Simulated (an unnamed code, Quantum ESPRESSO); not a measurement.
# The work function of Ca(111), 5 layers, level by level, part 2 of 6

Wanted: work functions and the surface dipole of Ca(111), 5 layers at several levels, with their cost.

Quantum ESPRESSO 7.5; plane-wave DFT, PBE, GBRV ultrasoft pseudopotentials; cross-check by the unnamed code with PAW datasets.

So far. Step 2 (Relaxing the ions): The relaxation lowers the energy by 1 meV an atom. On the free atoms the largest force ends at 0.025 eV/Å.

**3. Ground state**

The work function is the vacuum level less the Fermi level, so the run needs a vacuum wide enough for a flat potential.

scf.in

```
&control
  prefix = 'scf'
  outdir = './out'
  pseudo_dir = './pseudo'
  calculation = 'scf'
  tprnfor = .true.
/
&system
  ibrav = 0
  nat = 5
  ntyp = 1
  ecutwfc = 40
  ecutrho = 200
  occupations = 'smearing'
  smearing = 'mv'
  degauss = 0.02
/
&electrons
  conv_thr = 1e-07
  mixing_beta = 0.4
  electron_maxstep = 120
  mixing_mode = 'local-TF'
/
ATOMIC_SPECIES
  Ca  40.0780  ca_pbe_v1.uspp.F.UPF
CELL_PARAMETERS angstrom
  3.94565583902094 0.00000000000000 0.00000000000000
  1.97282791951047 3.41703819118253 0.00000000000000
  0.00000000000000 0.00000000000000 28.88645800831245
ATOMIC_POSITIONS crystal
  Ca  0.666666666700 0.666666666700 0.279884490000
  Ca  0.000000000000 0.000000000000 0.388478543100
  Ca  0.333333333300 0.333333333300 0.500000000000
  Ca  0.666666666700 0.666666666700 0.611521456900
  Ca  0.000000000000 0.000000000000 0.720115510000
K_POINTS automatic
  6 6 1 0 0 0
```

Launch:

```console
$ OMP_NUM_THREADS=1 mpirun -n 4 pw.x -nk 2 -in scf.in > scf.out
```

What it wrote:

```text
[banner, memory and clock lines left out]
Program PWSCF v.7.5 starts
[citation notice left out]

[...]
Message from routine setup:
[...]
bravais-lattice index     =            0
     lattice parameter (alat)  =       7.4562  a.u.
     unit-cell volume          =    2628.2092 (a.u.)^3
     number of atoms/cell      =            5
     number of atomic types    =            1
     number of electrons       =        50.00
     number of Kohn-Sham states=           30
     kinetic-energy cutoff     =      40.0000  Ry
     charge density cutoff     =     200.0000  Ry
     scf convergence threshold =      1.0E-07
     mixing beta               =       0.4000
     number of iterations used =            8  local-TF  mixing
     Exchange-correlation= SLA  PW   PBE  PBE
                           (   1   4   3   4   0   0   0)

[...]
PseudoPot. # 1 for Ca read from file:
     ./pseudo/ca_pbe_v1.uspp.F.UPF
     Pseudo is Ultrasoft + core correction, Zval = 10.0
     Generated by new atomic code, or converted to UPF format
     Using radial grid of  845 points,  6 beta functions with:
                l(1) =   0
                l(2) =   0
                l(3) =   1
                l(4) =   1
                l(5) =   2
                l(6) =   2
     Q(r) pseudized with  8 coefficients,  rinner =    1.500   1.500   1.500
                                                       1.500   1.500

     atomic species   valence    mass     pseudopotential
     Ca               10.00    40.07800     Ca( 1.00)

     12 Sym. Ops., with inversion, found ( 6 have fractional translation)

[...]
number of k points=     7  Marzari-Vanderbilt smearing, width (Ry)=  0.0200
[...]
Dense  grid:   125393 G-vectors     FFT dimensions: (  36,  36, 250)

     Smooth grid:    89313 G-vectors     FFT dimensions: (  30,  30, 225)

     Initial potential from superposition of free atoms

     starting charge      49.9727, renormalised to      50.0000

     negative rho (up, down):  1.949E-05 0.000E+00
     Starting wfcs are   50 randomized atomic wfcs

     Self-consistent Calculation

     iteration #  1     ecut=    40.00 Ry     beta= 0.40
     Davidson diagonalization with overlap
     ethr =  1.00E-02,  avg # of iterations =  2.9

     total energy              =    -374.54351635 Ry
     estimated scf accuracy    <       0.59180054 Ry

     iteration #  2     ecut=    40.00 Ry     beta= 0.40
[...]
total energy              =    -374.53961593 Ry
     estimated scf accuracy    <       0.47454732 Ry

     iteration #  3     ecut=    40.00 Ry     beta= 0.40
[...]
total energy              =    -374.56441631 Ry
     estimated scf accuracy    <       0.02373393 Ry

     iteration #  4     ecut=    40.00 Ry     beta= 0.40
[...]
total energy              =    -374.56711176 Ry
     estimated scf accuracy    <       0.02331631 Ry

     iteration #  5     ecut=    40.00 Ry     beta= 0.40
[...]
total energy              =    -374.56514301 Ry
     estimated scf accuracy    <       0.12906577 Ry

     iteration #  6     ecut=    40.00 Ry     beta= 0.40
[...]
total energy              =    -374.56774926 Ry
     estimated scf accuracy    <       0.01778181 Ry

[...]
iteration # 15     ecut=    40.00 Ry     beta= 0.40
[...]
negative rho (up, down):  1.556E-05 0.000E+00

[...]
total energy              =    -374.56675841 Ry
     estimated scf accuracy    <       0.00000352 Ry

     iteration # 16     ecut=    40.00 Ry     beta= 0.40
[...]
negative rho (up, down):  1.123E-05 0.000E+00

[...]
total energy              =    -374.56675859 Ry
     estimated scf accuracy    <       0.00000013 Ry

     iteration # 17     ecut=    40.00 Ry     beta= 0.40
[...]
negative rho (up, down):  1.765E-05 0.000E+00

[...]
total energy              =    -374.56675859 Ry
     estimated scf accuracy    <       0.00000021 Ry

     iteration # 18     ecut=    40.00 Ry     beta= 0.40
[...]
negative rho (up, down):  1.386E-05 0.000E+00

[...]
End of self-consistent calculation

          k = 0.0000 0.0000 0.0000 ( 11251 PWs)   bands (ev):

   -40.9918 -40.9918 -40.6306 -40.5930 -40.5925 -22.0281 -22.0280 -21.8905
   -21.8905 -21.8905 -21.8905 -21.6476 -21.5837 -21.5617 -21.5617 -21.5538
   -21.5238 -21.5238 -21.5228 -21.5228  -2.4218  -2.1033  -1.5138  -0.7489
     0.0302   1.3929   1.8075   2.2265   2.7110   3.2440

          k = 0.0000 0.1925 0.0000 ( 11287 PWs)   bands (ev):

   -40.9899 -40.9899 -40.6286 -40.5910 -40.5907 -22.0246 -22.0246 -21.9141
   -21.9141 -21.8962 -21.8962 -21.6409 -21.5951 -21.5713 -21.5678 -21.5584
   -21.5466 -21.5429 -21.5295 -21.5281  -2.0181  -1.7072  -1.1291  -0.3762
     0.4000   1.4797   1.9584   2.3363   2.7094   3.0575

[...]
the Fermi energy is     1.4901 ev

!    total energy              =    -374.56675861 Ry
     estimated scf accuracy    <       0.00000001 Ry
     smearing contrib. (-TS)   =      -0.00561913 Ry
     internal energy E=F+TS    =    -374.56113948 Ry

     The total energy is F=E-TS. E is the sum of the following terms:
     one-electron contribution =   -1436.90579852 Ry
     hartree contribution      =     713.32488139 Ry
     xc contribution           =     -58.80161290 Ry
     ewald contribution        =     407.82139055 Ry

     convergence has been achieved in  18 iterations

     negative rho (up, down):  1.386E-05 0.000E+00

     Forces acting on atoms (cartesian axes, Ry/au):

     atom    1 type  1   force =     0.00000000    0.00000000    0.00027901
     atom    2 type  1   force =    -0.00000000    0.00000000    0.00095939
     atom    3 type  1   force =     0.00000000    0.00000000    0.00000000
     atom    4 type  1   force =     0.00000000   -0.00000000   -0.00095939
     atom    5 type  1   force =     0.00000000    0.00000000   -0.00027901

     Total force =     0.001413     Total SCF correction =     0.000396
     SCF correction compared to forces is large: reduce conv_thr to get better values

[...]
```

The run needed 18 iterations to bring the estimated error under 1e-07 Ry; the largest force on any atom, held or free, is 0.02 eV/Å.

**4. Potential by pp.x**

The vacuum level is read from the electrostatic potential (plot_num = 11), averaged over planes.

pot.in

```
&inputpp
  prefix = 'scf'
  outdir = './out'
  filplot = 'pot.dat'
  plot_num = 11
/
```

Launch:

```console
$ OMP_NUM_THREADS=1 mpirun -n 4 pp.x -in pot.in > pot.out
```

What it wrote:

```text
[banner, memory and clock lines left out]
Program POST-PROC v.7.5 starts

          URL

     ./out/scf.save/

     IMPORTANT: XC functional enforced from input :
     Exchange-correlation= PBE
                           (   1   4   3   4   0   0   0)
     Any further DFT definition will be discarded
     Please, verify this is what you really want

     negative rho (up, down):  1.386E-05 0.000E+00

     Calling punch_plot, plot_num =  11
     Writing data to file  pot.dat
     Message from routine chdens:
     namelist plot not found or invalid, exiting
```

Numbers from this step:

```
work function of the upper face                                       : 2.958 eV
slope of the potential above                                          : 0.003075 eV/Å
upper vacuum line continued to the top atoms, over the Fermi level    : 2.942 eV
work function of the lower face                                       : 2.958 eV
slope of the potential below                                          : -0.002120 eV/Å
lower vacuum line continued to the bottom atoms, over the Fermi level : 2.947 eV
```

The potential energy, planar mean oscillates, so the rows of the table below give means over windows of 3.12 Å about each position, cut where the curve ends. Its maxima inside the range that stand out by 2 % of the span (Å: eV): 9.7: 1.46, 12.8: 1.68, 16.1: 1.68, 19.2: 1.46. Its minima: 8.1: -11.5, 11.2: -11.4, 14.4: -11.4, 17.7: -11.4, 20.8: -11.5.

Electrostatic potential energy of an electron; zero at the Fermi level. The potential energy, planar mean by z; means over each step:

| z (Å) | potential energy, planar mean (eV) |
| --- | --- |
| 1.56 | 2.96 |
| 4.68 | 2.80 |
| 7.80 | -3.62 |
| 10.92 | -3.43 |
| 14.04 | -3.39 |
| 17.16 | -3.37 |
| 20.28 | -3.59 |
| 23.40 | 2.29 |
| 26.52 | 2.96 |

Electrostatic potential energy in the ca plane at fractional y = 0.000, with atoms of Ca within 0.2 Å of it. With pseudopotentials it is smooth inside the atoms' cores, unlike the true potential.

Ten even steps from '0' (-62 eV) to '9' (3 eV), each cell a mean:
```
98610048999999999999999999997300278999999999
99854478999999999999999999998644689999999999
99988889999999999999999999999888899999999999
99999999999998899999988999999999999999999999
99999999999988899999988899999999999999999999
99999999999988899999988899999999999999999999
99998899999999999999999999999988999999999999
99876689999999999999999999998766789999999999
98721158999999999999999999998411478999999999
98500037999999999999999999987100168999999999
```
Columns run along c (16.0 Å, from fractional 0.34 to 0.89 of the cell; values clipped at the 3rd and 97th percentile), rows up along a (3.9 Å). Atoms in or near the plane, at fractional coordinates: Ca at (0.39, 0.00), Ca at (0.72, 0.00).

A straight line through the vacuum has a slope of 3 meV/Å; the tail of the density may enter that fit.

**5. Planar and running averages**

A running mean over one period damps the atomic wiggles and leaves the mean of this pseudopotential's potential.

avg.in

```
1
pot.dat
1.0
359
3
6.0879690881
```

Launch:

```console
$ OMP_NUM_THREADS=1 average.x < avg.in > avg.out
```

What it wrote:

```text
[banner, memory and clock lines left out]
Program AVERAGE v.7.5 starts

          URL

     Reading header from file  pot.dat
     Reading data from file  pot.dat
     Output written to file avg.dat

[...]
```

Numbers from this step:

| Property | Result |
| --- | --- |
| average.x's running mean inside the slab, on the run's own zero | -1.761 eV |
| mean potential by an exact Fourier window inside the slab, on the run's own zero | -1.761 eV |

The potential energy (planar mean) oscillates, so the rows of the table below give means over windows of 3.14 Å about each position, cut where the curve ends. Its maxima inside the range that stand out by 2 % of the span (Å: eV): 9.7: 1.47, 12.8: 1.67, 16.1: 1.67, 19.2: 1.47. Its minima: 8.0: -11.5, 11.2: -11.3, 14.5: -11.4, 17.7: -11.3, 20.8: -11.5.

Electrostatic potential energy of an electron; zero at the Fermi level; window 3.2216 Å. The potential energy by z; means over each step:

| z (Å) | planar mean (eV) | running mean (eV) |
| --- | --- | --- |
| 1.57 | 2.96 | 2.96 |
| 4.71 | 2.79 | 2.46 |
| 7.85 | -3.60 | -2.90 |
| 10.99 | -3.40 | -3.36 |
| 14.13 | -3.37 | -3.25 |
| 17.27 | -3.36 | -3.29 |
| 20.41 | -3.59 | -3.40 |
| 23.55 | 2.44 | 1.66 |
| 26.69 | 2.96 | 2.95 |

Where the running mean is not flat inside, average.x's window, rounded to the grid, doesn't match the spacings there.

**6. Density by pp.x**

plot_num = 0 writes the valence density.

rho.in

```
&inputpp
  prefix = 'scf'
  outdir = './out'
  filplot = 'rho.dat'
  plot_num = 0
/
```

Launch:

```console
$ OMP_NUM_THREADS=1 mpirun -n 4 pp.x -in rho.in > rho.out
```

What it wrote:

```text
[banner, memory and clock lines left out]
Program POST-PROC v.7.5 starts

          URL

     ./out/scf.save/

     IMPORTANT: XC functional enforced from input :
     Exchange-correlation= PBE
                           (   1   4   3   4   0   0   0)
     Any further DFT definition will be discarded
     Please, verify this is what you really want

     negative rho (up, down):  1.386E-05 0.000E+00

     Calling punch_plot, plot_num =   0
     Writing data to file  rho.dat
     Message from routine chdens:
     namelist plot not found or invalid, exiting
```

Read from the output:

```
electrons by integration : 50.00 e
```

The valence density, planar mean oscillates, so the rows of the table below give means over windows of 3.18 Å about each position, cut where the curve ends. Its maxima inside the range that stand out by 2 % of the span (Å: e/Å³): 8.1: 0.585, 11.2: 0.580, 14.4: 0.579, 17.7: 0.580, 20.8: 0.585. Its minima: 9.7: 0.0530, 12.8: 0.0504, 16.1: 0.0504, 19.2: 0.0530.

Mean over planes. Table of valence density, planar mean by z; means over each step:

| z (Å) | valence density, planar mean (e/Å³) |
| --- | --- |
| 1.59 | 9.2e-6 |
| 4.77 | 0.00338 |
| 7.95 | 0.228 |
| 11.13 | 0.233 |
| 14.31 | 0.233 |
| 17.49 | 0.233 |
| 20.67 | 0.231 |
| 23.85 | 0.00508 |
| 27.03 | 1.6e-5 |

Valence density in the ca plane at fractional y = 0.000, with atoms of Ca within 0.2 Å of it. It is the smooth field of the valence electrons, not physical close to the nuclei.

Ten steps, logarithmic in the rise over the least value, from '0' (0.0 e/Å³) to '9' (4.4 e/Å³), each cell a mean:
```
13699974211111111111111111125899952000000000
12478752111111111111111111123688631000000000
11234321111111111111111111112344311000000000
11111111111122211111122211111122111000000000
11111111111223221111223221111111111000000000
11111111111222221111222221111111111000000000
11122221111122211111122211111222211000000000
12356642111111111111111111112466421000000000
12589963111111111111111111124799852000000000
13799984211111111111111111125999962000000000
```
Columns run along c (16.0 Å, from fractional 0.34 to 0.89 of the cell), rows up along a (3.9 Å). Atoms in or near the plane, at fractional coordinates: Ca at (0.39, 0.00), Ca at (0.72, 0.00).

The density integrates to 50.000 electrons, as the 50 of the input ask.

**7. Projections on atomic orbitals**

Projections on atomic orbitals tell which layers and orbitals hold the states near the zero of energy.

pdos.in

```
&projwfc
  prefix = 'scf'
  outdir = './out'
  filpdos = 'pdos'
  Emin = -6.51
  Emax = 5.49
  DeltaE = 0.1
  ngauss = 0
  degauss = 0.01
/
```

Launch:

```console
$ OMP_NUM_THREADS=1 mpirun -n 4 projwfc.x -in pdos.in > pdos.out
```

What it wrote:

```text
[banner, memory and clock lines left out]
Program PROJWFC v.7.5 starts

          URL

     ./out/scf.save/

     IMPORTANT: XC functional enforced from input :
     Exchange-correlation= PBE
                           (   1   4   3   4   0   0   0)
     Any further DFT definition will be discarded
     Please, verify this is what you really want

     negative rho (up, down):  1.386E-05 0.000E+00

     Gaussian broadening (read from input): ngauss,degauss=   0    0.010000

     Calling projwave ....
     one sub-group per band group will be used

     linear algebra parallelized on   4 procs

  Problem Sizes
  natomwfc =           50
  nx       =           25
  nbnd     =           30
  nkstot   =            7
  npwx     =         2884
  nkb      =           90

     Atomic states used for projection
     (read from pseudopotential files):

     state #   1: atom   1 (Ca ), wfc  1 (l=0 m= 1)
     state #   2: atom   1 (Ca ), wfc  2 (l=1 m= 1)
     state #   3: atom   1 (Ca ), wfc  2 (l=1 m= 2)
     state #   4: atom   1 (Ca ), wfc  2 (l=1 m= 3)
     state #   5: atom   1 (Ca ), wfc  3 (l=0 m= 1)
     state #   6: atom   1 (Ca ), wfc  4 (l=2 m= 1)
     state #   7: atom   1 (Ca ), wfc  4 (l=2 m= 2)
     state #   8: atom   1 (Ca ), wfc  4 (l=2 m= 3)
     state #   9: atom   1 (Ca ), wfc  4 (l=2 m= 4)
     state #  10: atom   1 (Ca ), wfc  4 (l=2 m= 5)
     state #  11: atom   2 (Ca ), wfc  1 (l=0 m= 1)
     state #  12: atom   2 (Ca ), wfc  2 (l=1 m= 1)
     state #  13: atom   2 (Ca ), wfc  2 (l=1 m= 2)
     state #  14: atom   2 (Ca ), wfc  2 (l=1 m= 3)
     state #  15: atom   2 (Ca ), wfc  3 (l=0 m= 1)
     state #  16: atom   2 (Ca ), wfc  4 (l=2 m= 1)
     state #  17: atom   2 (Ca ), wfc  4 (l=2 m= 2)
     state #  18: atom   2 (Ca ), wfc  4 (l=2 m= 3)
     state #  19: atom   2 (Ca ), wfc  4 (l=2 m= 4)
     state #  20: atom   2 (Ca ), wfc  4 (l=2 m= 5)
     state #  21: atom   3 (Ca ), wfc  1 (l=0 m= 1)
     state #  22: atom   3 (Ca ), wfc  2 (l=1 m= 1)
     state #  23: atom   3 (Ca ), wfc  2 (l=1 m= 2)
     state #  24: atom   3 (Ca ), wfc  2 (l=1 m= 3)
     state #  25: atom   3 (Ca ), wfc  3 (l=0 m= 1)
     state #  26: atom   3 (Ca ), wfc  4 (l=2 m= 1)
     state #  27: atom   3 (Ca ), wfc  4 (l=2 m= 2)
     state #  28: atom   3 (Ca ), wfc  4 (l=2 m= 3)
     state #  29: atom   3 (Ca ), wfc  4 (l=2 m= 4)
     state #  30: atom   3 (Ca ), wfc  4 (l=2 m= 5)
     state #  31: atom   4 (Ca ), wfc  1 (l=0 m= 1)
     state #  32: atom   4 (Ca ), wfc  2 (l=1 m= 1)
     state #  33: atom   4 (Ca ), wfc  2 (l=1 m= 2)
     state #  34: atom   4 (Ca ), wfc  2 (l=1 m= 3)
     state #  35: atom   4 (Ca ), wfc  3 (l=0 m= 1)
     state #  36: atom   4 (Ca ), wfc  4 (l=2 m= 1)
     state #  37: atom   4 (Ca ), wfc  4 (l=2 m= 2)
     state #  38: atom   4 (Ca ), wfc  4 (l=2 m= 3)
     state #  39: atom   4 (Ca ), wfc  4 (l=2 m= 4)
     state #  40: atom   4 (Ca ), wfc  4 (l=2 m= 5)
     state #  41: atom   5 (Ca ), wfc  1 (l=0 m= 1)
     state #  42: atom   5 (Ca ), wfc  2 (l=1 m= 1)
     state #  43: atom   5 (Ca ), wfc  2 (l=1 m= 2)
     state #  44: atom   5 (Ca ), wfc  2 (l=1 m= 3)
     state #  45: atom   5 (Ca ), wfc  3 (l=0 m= 1)
     state #  46: atom   5 (Ca ), wfc  4 (l=2 m= 1)
     state #  47: atom   5 (Ca ), wfc  4 (l=2 m= 2)
     state #  48: atom   5 (Ca ), wfc  4 (l=2 m= 3)
     state #  49: atom   5 (Ca ), wfc  4 (l=2 m= 4)
     state #  50: atom   5 (Ca ), wfc  4 (l=2 m= 5)

[... projections of each state ...]
Lowdin Charges:

     Atom #   1: total charge =   9.8007, s =  3.1643,
     Atom #   1: total charge =   9.8007, p =  5.9910, pz=  1.9972, px=  1.9969, py=  1.9969,
     Atom #   1: total charge =   9.8007, d =  0.6454, dz2=  0.0897, dxz=  0.1035, dyz=  0.1035, dx2-y2=  0.1743, dxy=  0.1743,
     Atom #   2: total charge =   9.8703, s =  3.0783,
     Atom #   2: total charge =   9.8703, p =  5.9893, pz=  1.9963, px=  1.9965, py=  1.9965,
     Atom #   2: total charge =   9.8703, d =  0.8028, dz2=  0.1465, dxz=  0.1728, dyz=  0.1728, dx2-y2=  0.1553, dxy=  0.1553,
     Atom #   3: total charge =   9.8472, s =  3.0764,
     Atom #   3: total charge =   9.8472, p =  5.9896, pz=  1.9965, px=  1.9966, py=  1.9966,
     Atom #   3: total charge =   9.8472, d =  0.7813, dz2=  0.1317, dxz=  0.1769, dyz=  0.1769, dx2-y2=  0.1479, dxy=  0.1479,
     Atom #   4: total charge =   9.8703, s =  3.0783,
     Atom #   4: total charge =   9.8703, p =  5.9893, pz=  1.9963, px=  1.9965, py=  1.9965,
     Atom #   4: total charge =   9.8703, d =  0.8028, dz2=  0.1465, dxz=  0.1728, dyz=  0.1728, dx2-y2=  0.1553, dxy=  0.1553,
     Atom #   5: total charge =   9.8007, s =  3.1643,
     Atom #   5: total charge =   9.8007, p =  5.9910, pz=  1.9972, px=  1.9969, py=  1.9969,
     Atom #   5: total charge =   9.8007, d =  0.6454, dz2=  0.0897, dxz=  0.1035, dyz=  0.1035, dx2-y2=  0.1743, dxy=  0.1743,
     Spilling Parameter:   0.0162
```

Numbers from this step:

| Quantity | Value |
| --- | --- |
| spilling of the projection | 0.0162 |

Projected DOS an atom over height of the atomic layer and energy from the Fermi level. Columns are the atomic layers from the bottom up.

Ten even steps from '0' (0.00 states/eV) to '9' (1.59 states/eV), each cell a mean:
```
99899
87678
44444
43434
46364
22422
32223
22122
21312
11011
01110
00000
00000
00000
00000
00000
00000
00000
00000
00000
00000
00000
```
Columns: height of the atomic layer (Å) from 8.08 to 20.8; rows upwards: energy from the Fermi level (eV) from -8.00 to 0.600.

The atomic orbitals miss 1.6 % of the occupied states; for empty states the projections can miss much more.

(Part 2 of 6 ends here.)

[Logs are printed without paths, hosts, clocks, repeated set-up lines and the standing remarks that a program may print on its own settings, such as how far it seeks lower states.]

[Hosts, paths, dates, database ids (printed as entryN), source tags and the programs' standing remarks are cut or masked in the printed files.]

[Maps of the electrostatic potential energy from the unnamed code leave out the sawtooth potential of an applied field or a dipole correction, so their vacuum need not be flat; planar profiles and work functions include it.]
